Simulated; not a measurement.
# YI3 bilayer (AB) in a perpendicular field

Aim: how the YI3 bilayer (AB) screens a field along its normal, and what the field does to its bands. A positive field points along +c.

Calculated with an electronic-structure code; plane-wave DFT, PBE-D3(BJ), built-in PAW, in the first sound run; inputs show where later runs differ.

Most raw output is cut from this account.

## (1) The structure

The cell holds 16 atoms: 12 I and 4 Y. Cell: a = 8.093 Å, b = 8.093 Å, c = 52.380 Å, α = 90.0°, β = 90.0°, γ = 120.0°. Regions: layer 1: YI3, 8 atoms (6 I and 2 Y); layer 2: YI3, 8 atoms (6 I and 2 Y). Vacuum lies along c.

Coordinates:

```xyz
16
Lattice="8.0925 0.0000 0.0000 -4.0463 7.0083 0.0000 0.0000 0.0000 52.3804" Properties=species:S:1:pos:R:3
I     5.1792    0.0000   20.8500
I    -2.5896    4.4853   20.8500
I     1.4567    2.5230   20.8500
Y     0.0000    4.6722   22.6951
Y     4.0463    2.3361   22.6951
I     2.9133    0.0000   24.5402
I    -1.4567    2.5230   24.5402
I     2.5896    4.4853   24.5402
I     1.1330    2.3361   27.8402
I     1.4567    6.8214   27.8402
I    -2.5896    4.8591   27.8402
Y     0.0000    0.0000   29.6853
Y     0.0000    4.6722   29.6853
I    -1.1329    2.3361   31.5304
I     2.5896    4.8591   31.5304
I    -1.4566    6.8214   31.5304
```

## (2) Relaxing the slab

The starting cell is a guess, so the in-plane lattice and the atoms are relaxed first, with the slab cut off from its images along the normal.

Contents of input.yaml:

```yaml
crystal:
  lattice:
    - [8.0925, 0.0, 0.0]
    - [-4.04625, 7.0083105801, 0.0]
    - [0.0, 0.0, 52.3803600013]
  atoms:
    - { symbol: I, position: [0.64, 0.0, 0.3980499561] }
    - { symbol: I, position: [0.0, 0.64, 0.3980499561] }
    - { symbol: I, position: [0.36, 0.36, 0.3980499561] }
    - { symbol: "Y", position: [0.3333333333, 0.6666666667, 0.4332747999] }
    - { symbol: "Y", position: [0.6666666667, 0.3333333333, 0.4332747999] }
    - { symbol: I, position: [0.36, 0.0, 0.4684996438] }
    - { symbol: I, position: [0.0, 0.36, 0.4684996438] }
    - { symbol: I, position: [0.64, 0.64, 0.4684996438] }
    - { symbol: I, position: [0.3066666667, 0.3333333333, 0.5315003562] }
    - { symbol: I, position: [0.6666666667, 0.9733333333, 0.5315003562] }
    - { symbol: I, position: [0.0266666667, 0.6933333333, 0.5315003562] }
    - { symbol: "Y", position: [0.0, 0.0, 0.5667252001] }
    - { symbol: "Y", position: [0.3333333333, 0.6666666667, 0.5667252001] }
    - { symbol: I, position: [0.0266666667, 0.3333333333, 0.6019500439] }
    - { symbol: I, position: [0.6666666667, 0.6933333333, 0.6019500439] }
    - { symbol: I, position: [0.3066666667, 0.9733333333, 0.6019500439] }
  periodic: [true, true, false]
kpoints:
  mp_grid: { grid: [6, 6, 1] }
hamiltonian:
  xc: pbe
  dispersion: d3bj
scf:
  occupations: { method: fermi_dirac, width: 0.05 }
  convergence: { dr2_threshold: 1.0e-09 }
relax:
  f_tol: 0.004
  max_steps: 90
  cell: {}
output:
  write_potential: true
  write_density: true
  volumetric_format: npy
```

The run is started by

```
$ dft run input.yaml --threads 4 --pin off --max-ram 12288MiB --backend cpu --events-out ev --progress --plain --runs-dir out
```

Run time: 7.2 min. Hardware: 4 threads of Intel Xeon Platinum 8259CL at 2.50GHz (Skylake/Cascade Lake), shared host; peak memory 9.2 GiB; 27 min of CPU time.

Relaxation path:

```csv
step,energy less that of the first step (eV),largest force component (eV/Å),volume (Å³)
1,0.0000,0.6767,2970.74
2,-1.1889,0.1451,2826.06
3,-1.4681,0.0938,2677.93
4,-1.6077,0.0413,2505.79
5,-1.6133,0.0121,2520.21
6,-1.6136,0.0015,2520.89
7*,-1.6064,0.0015,2520.89
```

Relaxation steps marked * repeat the geometry before them on a plane-wave basis chosen anew for their cell, so energy and pressure can jump there.

The run keeps the 6 symmetry operations that it works with, so distortions that break them were not tested.

```csv
cell as run,before,after,change
a (Å),8.093,7.455,-7.9 %
b (Å),8.093,7.455,-7.9 %
```

The atoms that moved most (Å, along periodic axes as changes of fractional coordinates times the final cell, across vacuum about the mean position):

```csv
atom,dx,dy,dz,length
I14,-0.140,0.002,-0.127,0.189
I1,0.140,-0.002,0.127,0.189
I3,-0.072,-0.120,0.127,0.189
I16,0.072,0.120,-0.127,0.189
I2,-0.068,0.122,0.127,0.189
I15,0.068,-0.122,-0.127,0.189
I10,-0.071,0.129,0.048,0.155
I7,0.071,-0.129,-0.048,0.155
```

The relaxed structure:

```cif
data_structure
_symmetry_space_group_name_H-M 'P 1'
_symmetry_Int_Tables_number 1
_cell_length_a 7.4547
_cell_length_b 7.4547
_cell_length_c 52.3804
_cell_angle_alpha 90.000
_cell_angle_beta 90.000
_cell_angle_gamma 120.000
_cell_volume 2520.89
loop_
_atom_site_label
_atom_site_type_symbol
_atom_site_fract_x
_atom_site_fract_y
_atom_site_fract_z
_atom_site_occupancy
I1 I 0.65855 0.99966 0.40048 1
I2 I 0.00034 0.65888 0.40048 1
I3 I 0.34112 0.34145 0.40048 1
Y4 Y 0.33333 0.66667 0.43418 1
Y5 Y 0.66667 0.33333 0.43404 1
I6 I 0.34044 0.00042 0.46759 1
I7 I 0.99958 0.34002 0.46759 1
I8 I 0.65998 0.65956 0.46759 1
I9 I 0.32623 0.33292 0.53241 1
I10 I 0.66708 0.99331 0.53241 1
I11 I 0.00669 0.67377 0.53241 1
Y12 Y 0.00000 0.00000 0.56596 1
Y13 Y 0.33333 0.66667 0.56582 1
I14 I 0.00812 0.33367 0.59952 1
I15 I 0.66633 0.67445 0.59952 1
I16 I 0.32555 0.99188 0.59952 1
```

This step gave:

```
gap on the k-mesh : 2.787 eV
```

The lattice constant a goes from 8.093 to 7.455 Å.

## (3) Single point, field 0, start network

A sawtooth potential applies the field, turning back in the middle of the vacuum. With the dipole correction the typed value is the field outside the slab. The induced dipole is small, so the SCF threshold is tight.

The cell differs from the one that the last finished run ended in (c 52.380 → 28.426 Å).

Contents of input.yaml:

```yaml
crystal:
  lattice:
    - [7.4546581051, 0.0, 0.0]
    - [-3.7273290526, 6.4559232956, 0.0]
    - [0.0, 0.0, 28.425542282]
  atoms:
    - { symbol: I, position: [0.6585459335, -0.0003381513, 0.316616651] }
    - { symbol: I, position: [0.0003381513, 0.6588840848, 0.316616651] }
    - { symbol: I, position: [0.3411159152, 0.3414540665, 0.316616651] }
    - { symbol: "Y", position: [0.3333333333, 0.6666666667, 0.3787065821] }
    - { symbol: "Y", position: [0.6666666667, 0.3333333333, 0.3784478339] }
    - { symbol: I, position: [0.3404403832, 0.0004161721, 0.4402764361] }
    - { symbol: I, position: [-0.0004161721, 0.3400242111, 0.4402764361] }
    - { symbol: I, position: [0.6599757889, 0.6595596168, 0.4402764361] }
    - { symbol: I, position: [0.3262262835, 0.3329171613, 0.5597235639] }
    - { symbol: I, position: [0.6670828387, 0.9933091222, 0.5597235639] }
    - { symbol: I, position: [0.0066908778, 0.6737737165, 0.5597235639] }
    - { symbol: "Y", position: [0.0, 0.0, 0.6215521661] }
    - { symbol: "Y", position: [0.3333333333, 0.6666666667, 0.6212934179] }
    - { symbol: I, position: [0.0081207332, 0.3336714846, 0.683383349] }
    - { symbol: I, position: [0.6663285154, 0.6744492485, 0.683383349] }
    - { symbol: I, position: [0.3255507515, 0.9918792668, 0.683383349] }
kpoints:
  mp_grid: { grid: [6, 6, 1] }
  band_path:
    path: [[0, 0, 0], [0.5, 0, 0], [0.33333333, 0.33333333, 0], [0, 0, 0]]
    npoints: 16
hamiltonian:
  xc: pbe
  dispersion: d3bj
scf:
  occupations: { method: fermi_dirac, width: 0.02585 }
  convergence: { dr2_threshold: 1.0e-10 }
efield:
  axis: 3
  dipole_correction: true
  ramp_position: 0.97
  ramp_width: 0.06
  amplitude: 0
output:
  dos: { projected: true, e_range: [-6, 5] }
  bader: true
  write_potential: true
  write_density: true
  volumetric_format: npy
  elf: true
```

Elapsed: 3.5 min, on 4 threads; peak memory 7.9 GiB.

Numbers from this step:

```
dipole along the normal            : -3.75e-6 e·Å
gap along the path                 : 2.787 eV
smallest direct gap along the path : 2.946 eV
ionisation energy, upper face      : 6.415 eV
electron affinity, upper face      : 3.627 eV
gap, the smaller of path and mesh  : 2.787 eV
```

Running mean over a fixed 2.5 Å (it still follows the layers) of the planar mean; the ramp of the sawtooth is left out. The electron's electrostatic potential energy less the Fermi level by z:

```csv
z (Å),electron's electrostatic potential energy less the Fermi level (eV)
4,5.03
5,5.03
6,4.99
7,4.30
8,1.97
9,-0.742
10,-2.62
11,-2.88
12,-2.07
13,0.432
14,2.19
15,1.51
16,-1.05
17,-2.72
18,-2.85
19,-1.82
20,0.774
21,3.34
22,4.90
23,5.02
24,5.03
25,5.03
```

The density of states has structure finer than the step of the table below, so its rows give means over 0.2 eV, whole bins alone (the curve runs from -6 to 3.4 eV). Peaks (eV: height): -3.63: 66.6, -3.55: 63.3, -3.35: 66.6, -2.97: 48.5, -2.83: 64.6, -2.72: 58.4, -1.56: 47.9.

Density of states against energy, zero at the Fermi level of the run, which the smearing sets inside the gap; means over each step:

energy (eV), density of states (states/eV a cell) and a bar:
```
     -4.4        0.0 
     -4.2       17.1 ##############
     -4.0       12.5 ###########
     -3.8       12.9 ###########
     -3.6       33.3 ############################
     -3.4       24.7 #####################
     -3.2       21.0 ##################
     -3.0       31.1 ##########################
     -2.8       35.7 ##############################
     -2.6       23.4 ####################
     -2.4       24.9 #####################
     -2.2       25.5 #####################
     -2.0       24.9 #####################
     -1.8       29.5 #########################
     -1.6       29.5 #########################
     -1.4        3.8 ###
     -1.2        0.0 
     -1.0        0.0 
     -0.8        0.0 
     -0.6        0.0 
     -0.4        0.0 
     -0.2        0.0 
      0.0        0.0 
      0.2        0.0 
      0.4        0.0 
      0.6        0.0 
      0.8        0.0 
      1.0        0.0 
      1.2        0.0 
      1.4        9.3 ########
      1.6       19.4 ################
      1.8       25.8 ######################
      2.0        7.5 ######
      2.2        0.8 #
      2.4       24.7 #####################
      2.6       25.1 #####################
      2.8        9.0 ########
      3.0        0.0 
      3.2        0.1
```

Projected DOS per atom over height of the atomic layer and energy from the Fermi level. Layers: I3 Y2 I3 I3 Y2 I3 from below.

Ten even steps from '_' (0.00 states/eV) to '@' (3.81 states/eV), each cell a mean:
```
__::____::__
__++____++__
__@@____@@__
__##____##__
__##____##__
____________
____________
____________
____________
____________
____________
--__----__--
++__++++__++
++..++++..++
++--++++--++
**::----::**
::..====..::
::::::::::::
____________
____________
____________
____________
```
Columns: height of the atomic layer (Å) from 9 to 19.4 (not evenly spaced); rows upwards: energy from the Fermi level (eV) from -5.96 to 3.4.

Electronic bands along the path, in eV, zero at the Fermi level of the run, which the smearing sets inside the gap:

```csv
point,band 121,band 122,band 123,band 124,band 125,band 126,band 127,band 128
Γ,-1.45,-1.45,-1.38,-1.38,1.92,1.95,1.95,1.96
halfway,-1.68,-1.57,-1.54,-1.49,1.69,1.73,1.78,1.83
M,-1.74,-1.67,-1.55,-1.54,1.40,1.42,1.66,1.69
halfway,-1.69,-1.65,-1.59,-1.58,1.44,1.45,1.57,1.60
K,-1.69,-1.65,-1.65,-1.63,1.47,1.49,1.49,1.52
halfway,-1.74,-1.63,-1.55,-1.53,1.69,1.69,1.71,1.76
Γ,-1.45,-1.45,-1.38,-1.38,1.92,1.95,1.95,1.96
```

ELF in the ca plane at fractional y = 0.659, with atoms of I and Y within 0.2 Å of it. It is the smooth field of the valence electrons, not physical close to the nuclei.

Ten even steps from '0' (0.00) to '9' (0.84), each cell a mean:
```
22578620000000159863247862000000000000000000
66788410122210038876678851012221100000000000
88886212577752005888888621257776531000000000
88762126888887301478886312688888864200000000
34310158876788610123432014887678986410000000
00000278753478840000000026875346898521000000
00000378634268950000000037863335898531000000
00000378642368840000000026874336898531000000
00000158876689720000000014887667997420000000
01000014788888510000000001478888875310000000
01013553368875100000000355336887642100000000
00049998313321000000004899831332100000000000
00179789500000000000017978960000000000000000
00179679600000000000017977960000000000000000
21159999400000000012115999940000000000000000
76425774100000001467642577410000000000000000
88852110001000014888885311000000000000000000
77786200000000027887778730000000000000000000
44678510000000049864457862000000000000000000
33478620000000169853347872000000000000000000
```
Columns run along c (16.0 Å, from fractional 0.31 to 0.87 of the cell), rows up along a (7.5 Å). Atoms in or near the plane, at fractional coordinates: I at (0.32, 0.00), Y at (0.38, 0.33), I at (0.44, 0.66), I at (0.56, 0.01), Y at (0.62, 0.33), I at (0.68, 0.67).

Valence density in the ca plane at fractional y = 0.659, with atoms of I and Y within 0.2 Å of it. It is the smooth field of the valence electrons, not physical close to the nuclei.

Ten steps, logarithmic in the rise over the least value, from '0' (0 e/Å³) to '9' (17 e/Å³), each cell a mean:
```
00000000000000001368974210000000000135897421
00000000000000001245643210000000000123565321
00000000000000000123322100001111000012333210
00000000000000000011111000112222100001111100
00000000000000000000000000124553210000000000
00000000000000000000000001236886310000000000
00000000000000000000000001247997320000000000
00000000000000000000000001236886310000000000
00000000000000000000000001234554210000000000
00000000000000000000000011122332100000000000
00000000000000000000001233221111000000000112
00000000000000000000002455421000000000000245
00000000000000000000013566631000000000001356
00000000000000000000013666641000000000001356
00000000000000000000012566531000000000001246
00000000000000000001112344310000000000111124
00000000000000000112222111100000000011222211
00000000000000001234433210000000000123443321
00000000000000001357863210000000000124786421
00000000000000001369984210000000000136998521
```
Columns run along c (16.0 Å, from fractional 0.07 to 0.63 of the cell), rows up along a (7.5 Å). Atoms in or near the plane, at fractional coordinates: I at (0.32, 0.00), Y at (0.38, 0.33), I at (0.44, 0.66), I at (0.56, 0.01), Y at (0.62, 0.33).

Electrostatic potential energy in the ca plane at fractional y = 0.659, with atoms of I and Y within 0.2 Å of it. With pseudopotentials it is smooth inside the atoms' cores, unlike the true potential.

Ten even steps from '0' (-38 eV) to '9' (5 eV), each cell a mean:
```
99558999999999998559964899999999999999999999
55468999999999999745546899999999999999999999
66789999999999999876678999999999999999999999
88999999877789999998899999987778999999999999
99999998644458999999999999975445799999999999
99999997468746999999999999855874689999999999
99999997489955899999999999747996589999999999
99999997469846999999999999846985589999999999
99999988644458999999999998864445799999999999
99988888876789999999998888887668999999999999
99876456788999999999987644678899999999999999
98751002689999999999985100268999999999999999
98730000478999999999873000047899999999999999
98720000478999999999872000037899999999999999
98740001589999999999875000158999999999999999
98874235789999999999887533578999999999999999
77887778899999999987788777789999999999999999
44578889999999999854457888999999999999999999
77458999999999998647755899999999999999999999
99658999999999998569974799999999999999999999
```
Columns run along c (16.0 Å, from fractional 0.31 to 0.87 of the cell; values clipped at the 3rd and 97th percentile), rows up along a (7.5 Å). Atoms in or near the plane, at fractional coordinates: I at (0.32, 0.00), Y at (0.38, 0.33), I at (0.44, 0.66), I at (0.56, 0.01), Y at (0.62, 0.33), I at (0.68, 0.67).

The gap is 2.79 eV, with the valence edge 6.41 eV and the conduction edge 3.63 eV under the upper vacuum level. Spin-orbit coupling, left out in this run, matters for the bands of elements this heavy.

## (4) Atoms held, field 0.05 V/Å

Edit input.yaml of step 3 so:

```diff
@@ -38,6 +38,4 @@
   ramp_width: 0.06
-  amplitude: 0
+  amplitude: 0.05
 output:
-  dos: { projected: true, e_range: [-6, 5] }
-  bader: true
   write_potential: true
@@ -45,2 +43 @@
   volumetric_format: npy
-  elf: true
```

The job ended after 2.9 min (4 threads; peak memory 7.4 GiB; 11 min of CPU time).

The dipole is 0.141 e·Å, and the gap 2.733 eV.

## (5) Single point, field -0.05 V/Å

Edit input.yaml of step 4 so:

```diff
@@ -38,3 +38,3 @@
   ramp_width: 0.06
-  amplitude: 0.05
+  amplitude: -0.05
 output:
```

Wall time 2.9 min (4 threads); peak memory 7.4 GiB.

The dipole is -0.141 e·Å, and the gap 2.733 eV.

## (6) Atoms held, field 0.1 V/Å

Edit input.yaml of step 5 so:

```diff
@@ -36,5 +36,5 @@
   dipole_correction: true
-  ramp_position: 0.97
-  ramp_width: 0.06
-  amplitude: -0.05
+  ramp_position: 0.968
+  ramp_width: 0.064
+  amplitude: 0.1
 output:
```

Run time: 2.9 min. Hardware: 4 threads; peak memory 7.4 GiB.

The dipole is 0.282 e·Å, and the gap 2.655 eV.

## (7) Atoms held, field 0.2 V/Å

Edit input.yaml of step 6 so:

```diff
@@ -38,3 +38,3 @@
   ramp_width: 0.064
-  amplitude: 0.1
+  amplitude: 0.2
 output:
```

Run time: 2.9 min. Hardware: 4 threads; peak memory 7.4 GiB; 11 min of CPU time.

The dipole is 0.563 e·Å, and the gap 2.488 eV.

## (8) Single point, field 0.3 V/Å

Edit input.yaml of step 7 so:

```diff
@@ -36,6 +36,8 @@
   dipole_correction: true
-  ramp_position: 0.968
-  ramp_width: 0.064
-  amplitude: 0.2
+  ramp_position: 0.9655
+  ramp_width: 0.0691
+  amplitude: 0.3
 output:
+  dos: { projected: true, e_range: [-6, 5] }
+  bader: true
   write_potential: true
@@ -43 +45,2 @@
   volumetric_format: npy
+  elf: true
```

Elapsed: 3.8 min, on 4 threads; peak memory 7.9 GiB; 15 min of CPU time.

The dipole is 0.845 e·Å, and the gap 2.317 eV.

## (9) Response, atoms held

This step: plane-wave DFT, PBE-D3(BJ), built-in PAW; response to a field along the normal, atoms held.

The dipoles give the slope, and the difference of two potentials shows where the field is screened.

This step gave:

```
equivalent conductor thickness p/(ε₀AE) : 10.59 Å
distance between the outer atoms        : 10.43 Å
```

Table of dipole of the cell by applied field:

```csv
applied field (V/Å),dipole of the cell (e·Å)
-0.050,-0.141
0.000,-3.7e-6
0.050,0.141
0.100,0.282
0.200,0.563
0.300,0.845
```

Local field over the applied field, running mean. From the potentials at -0.05 and 0.05 V/Å; running mean over 2.5 Å. Local field over applied field against z:

```csv
z (Å),local field over applied field
4.5,0.999
5.0,0.996
5.5,0.987
6.0,0.962
6.5,0.903
7.0,0.788
7.5,0.630
8.0,0.457
8.5,0.298
9.0,0.186
9.5,0.150
10.0,0.158
10.5,0.169
11.0,0.169
11.5,0.159
12.0,0.150
12.5,0.180
13.0,0.263
13.5,0.356
14.0,0.408
14.5,0.405
15.0,0.344
15.5,0.248
16.0,0.171
16.5,0.150
17.0,0.161
17.5,0.170
18.0,0.168
18.5,0.156
19.0,0.151
19.5,0.198
20.0,0.319
20.5,0.483
21.0,0.655
21.5,0.808
22.0,0.915
22.5,0.968
23.0,0.989
23.5,0.996
24.0,0.999
```

Electrons, planar mean, per unit field. Induced electron density against z:

```csv
z (Å),induced electron density (e/Å³ per V/Å)
4.5,5.0e-6
5.0,1.7e-5
5.5,5.6e-5
6.0,1.7e-4
6.5,4.9e-4
7.0,0.00128
7.5,0.00268
8.0,0.00336
8.5,0.00157
9.0,6.8e-4
9.5,-1.9e-4
10.0,-0.00128
10.5,-6.6e-4
11.0,6.3e-4
11.5,0.00126
12.0,2.2e-4
12.5,-6.3e-4
13.0,-0.00152
13.5,-0.00266
14.0,-0.00113
14.5,0.00150
15.0,0.00260
15.5,0.00144
16.0,3.7e-4
16.5,-3.4e-4
17.0,-0.00131
17.5,-4.5e-4
18.0,8.5e-4
18.5,0.00118
19.0,1.5e-4
19.5,-9.2e-4
20.0,-0.00175
20.5,-0.00340
21.0,-0.00246
21.5,-0.00112
22.0,-4.3e-4
22.5,-1.5e-4
23.0,-4.7e-5
23.5,-1.4e-5
24.0,-4.1e-6
```

The smaller of the gaps on the path and on the k-mesh, counted as 0 under 0.03 eV. Table of gap by applied field:

```csv
applied field (V/Å),gap (eV)
-0.050,2.73
0.000,2.79
0.050,2.73
0.100,2.65
0.200,2.49
0.300,2.32
```

By hand: between -0.05 and 0.05 V/Å the dipole changes by 0.2816 e·Å, a slope of 2.816 e·Å²/V. A perfect conductor of thickness t has p = ε₀AEt, so t = 180.95 × 2.816 / 48.127 = 10.59 Å (e/ε₀ = 180.95 V·Å, A in Å²).

The induced dipole is that of a conductor 10.59 Å thick.

[end of part 1 of 2]

[Logs are printed without paths, hosts, clocks, repeated set-up lines and the standing remarks that a program may print on its own settings, such as how far it seeks lower states.]

[Hosts, paths, dates, database ids (printed as entryN), source tags and the programs' standing remarks are cut or masked in the printed files.]

[Maps of the electrostatic potential energy from the program leave out the sawtooth potential of an applied field or a dipole correction, so their vacuum need not be flat; planar profiles and work functions include it.]

[The density of states shown here was stored with 400 of the rows of the run's finer table, so its peaks can read low, often by over a quarter, or be missed, and its means over a window can be off by a tenth or more.]
